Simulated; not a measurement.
# Ir(100) / 2 layers Rh(100) / Ir(100): conductance against the smearing width, part 2 of 2

Wanted: the least effort in the smearing width that serves for the transmission of Ir(100) / 2 layers Rh(100) / Ir(100).

unnamed code; plane-wave DFT, PBE, PAW files; ballistic transport by layer matching (Landauer), zero bias.

So far, transmission per spin nearest the Fermi level: step 4 (rung 3) 1.68. Also lead conductance per cell (G₀): step 4 1.90.

## 5. Rung 4 (continued)

Per spin. Transmission, zone mean against energy, zero at the Fermi level:

```
energy (eV)  transmission, zone mean
     -0.270                     1.70
     -0.234                     1.69
     -0.198                     1.69
     -0.162                     1.67
     -0.126                     1.66
     -0.090                     1.62
     -0.054                     1.67
     -0.018                     1.71
      0.018                     1.73
      0.054                     1.80
      0.090                     1.84
      0.126                     1.83
      0.162                     1.85
      0.198                     1.90
      0.234                     1.91
      0.270                     1.89
```

The conductance of the junction is 1.8e15 S/m², 0.19 % over the 1.8e15 S/m² of the last finished run, within the error estimates, leads' steps apart, of 6.3 and 6.5 %.

## 6. Rung 5

This rung of a ladder sets the smearing width to 0.025 eV.

input.yaml reads:

```yaml
crystal:
  lattice:
    - [2.7148657757, 0.0, 0.0]
    - [0.0, 2.7148657757, 0.0]
    - [0.0, 0.0, 19.0891263613]
  atoms:
    - { symbol: Ir, position: [0.0, 0.0, 0.0502825526] }
    - { symbol: Ir, position: [0.5, 0.5, 0.1508476577] }
    - { symbol: Ir, position: [0.0, 0.0, 0.2514127629] }
    - { symbol: Ir, position: [0.5, 0.5, 0.3519778681] }
    - { symbol: Rh, position: [0.0, 0.0, 0.4511302103] }
    - { symbol: Rh, position: [0.5, 0.5, 0.5488697897] }
    - { symbol: Ir, position: [0.0, 0.0, 0.6480221319] }
    - { symbol: Ir, position: [0.5, 0.5, 0.7485872371] }
    - { symbol: Ir, position: [0.0, 0.0, 0.8491523423] }
    - { symbol: Ir, position: [0.5, 0.5, 0.9497174474] }
kpoints:
  mp_grid: { grid: [12, 12, 2] }
hamiltonian:
  xc: pbe
scf:
  occupations: { method: fermi_dirac, width: 0.025 }
output:
  transmission:
    leads: [[0, 1]]
    kmesh: [18, 18]
    e_range: [-0.27, 0.27]
    de: 0.036
```

Run with:

```
$ dft run input.yaml --threads 4 --pin off --max-ram 8192MiB --backend cpu --events-out ev --progress --plain --runs-dir out
```

Numbers of over 12 decimals in the logs are rounded to 6 here.

Log:

```text
[...]
Crystal: 10 atoms, lattice volume = 140.696 Å³
Basis set: ecut = 420 eV, 2803 PW (Γ)
Bands: 102, of which v1, the nominal top of the filled ones, is band 85 counted from 1 (84 counted from 0)
Symmetry: 16 space group operations
[...]
k-points: 56 of 288
[...]
--- Transmission ---
  basis      : 69 plane waves across, 35 finite elements along
  points     : 55, standing for a mesh of 18 x 18
[...]
filled         : 13.1 meV under the level at which it is neutral
    channels       : 1.938272e0 a spin
[...]
slowest decay  : 0.0026 /Å at (0.3889, 0.3333)
  junction   : crystal 0 to crystal 0, 0.70 to 17.87 Å
    transmission   : 1.740203e0 a spin
[...]
resistance     : 5.6206e-5 Ω µm² beyond half of each lead's own
[key lines of the parts left out:]
SCF converged after 8 iterations
Free energy (F): -108288.280803 eV
Fermi energy:    25.143751 eV
```

It took 31 s on 4 threads of Arm Neoverse V2, shared host; peak memory 0.91 GiB; 1.9 min of CPU time.

Numbers from this step:

```
free energy                                                                : -108288.2808 eV
energy at zero smearing                                                    : -108288.2738 eV
step of the lead's potential                                               : 3.8 meV
estimated errors of the lead's conductance                                 : 0, 8.1, 1.1 % (band edges, k-mesh, distance from neutral)
lead conductance per cell                                                  : 1.924 G₀
estimated errors of the junction's conductance                             : 0.1, 0, 6.5, 1.1, 0.9 % (energy step, band edges, k-mesh, leads' steps, distance from neutral)
area resistance that the stack adds (contact term taken off, spin by spin) : 0.05621 fΩ m²
```

Per spin. The transmission, zone mean by energy, zero at the Fermi level:

```
energy (eV)  transmission, zone mean
     -0.270                     1.70
     -0.234                     1.69
     -0.198                     1.69
     -0.162                     1.66
     -0.126                     1.66
     -0.090                     1.63
     -0.054                     1.68
     -0.018                     1.72
      0.018                     1.74
      0.054                     1.79
      0.090                     1.84
      0.126                     1.84
      0.162                     1.87
      0.198                     1.91
      0.234                     1.89
      0.270                     1.88
```

The conductance of the junction is 1.8e15 S/m², 0.033 % over the 1.8e15 S/m² of the last finished run, within the error estimates, leads' steps apart, of 6.5 and 6.5 %.

## 7. All levels side by side

Times are for 4 threads of Arm Neoverse V2, shared host. The runs compared:

```
no.  rung (eV)  conductance of the junction (S/m²)  area resistance that the stack adds (contact term taken off, spin by spin) (fΩ m²)  time  memory (GiB)
  1      0.025                             1.82e15                                                                             0.05621  31 s          0.91
  2       0.05                             1.82e15                                                                             0.05473  31 s          0.91
  3        0.1                             1.81e15                                                                             0.05124  31 s          0.91
```

The runs together. Table of transmission, zone mean by energy, zero at the Fermi level:

```
energy (eV)  0.025  0.05   0.1
     -0.270   1.70  1.70  1.70
     -0.234   1.69  1.69  1.68
     -0.198   1.69  1.69  1.69
     -0.162   1.66  1.67  1.67
     -0.126   1.66  1.66  1.66
     -0.090   1.63  1.62  1.65
     -0.054   1.68  1.67  1.66
     -0.018   1.72  1.71  1.68
      0.018   1.74  1.73  1.72
      0.054   1.79  1.80  1.79
      0.090   1.84  1.84  1.83
      0.126   1.84  1.83  1.87
      0.162   1.87  1.85  1.88
      0.198   1.91  1.90  1.92
      0.234   1.89  1.91  1.93
      0.270   1.88  1.89  1.89
```

## 8. Outcome

```json
{"conductance, smearing width 0.1": "1.812×10¹⁵ S/m²", "conductance, smearing width 0.05": "1.815×10¹⁵ S/m²", "conductance, smearing width 0.025": "1.816×10¹⁵ S/m²"}
```

**Reading.** Over the ladder the conductance spans 4.3 %. Distance from the last rung (0.025, 31 s): 0.4: 4.1 % in 31 s; 0.2: 1.2 % in 30 s; 0.1: 0.23 % in 31 s; 0.05: 0.033 % in 31 s. From 0.2 on, every rung lies within 2 % of the last, and the time hardly differs. That rung is coarser than advised, so other results of it aren't to be trusted. The area resistance, a difference of two terms and so more sensitive, spans 0.0512 to 0.0562 fΩ m² over the rungs at advised settings. The last rung is a reference, not a proven limit, and errors from the settings that all rungs share don't show in this ladder. Spin-orbit coupling is left out, which matters for Ir. Rh(100) is stretched by 0.95 % in plane to fit Ir(100), at its own atomic volume.

[Logs are printed without paths, hosts, clocks, repeated set-up lines and the standing remarks that a program may print on its own settings, such as how far it seeks lower states.]

[Hosts, paths, dates, database ids (printed as entryN), source tags and the programs' standing remarks are cut or masked in the printed files.]
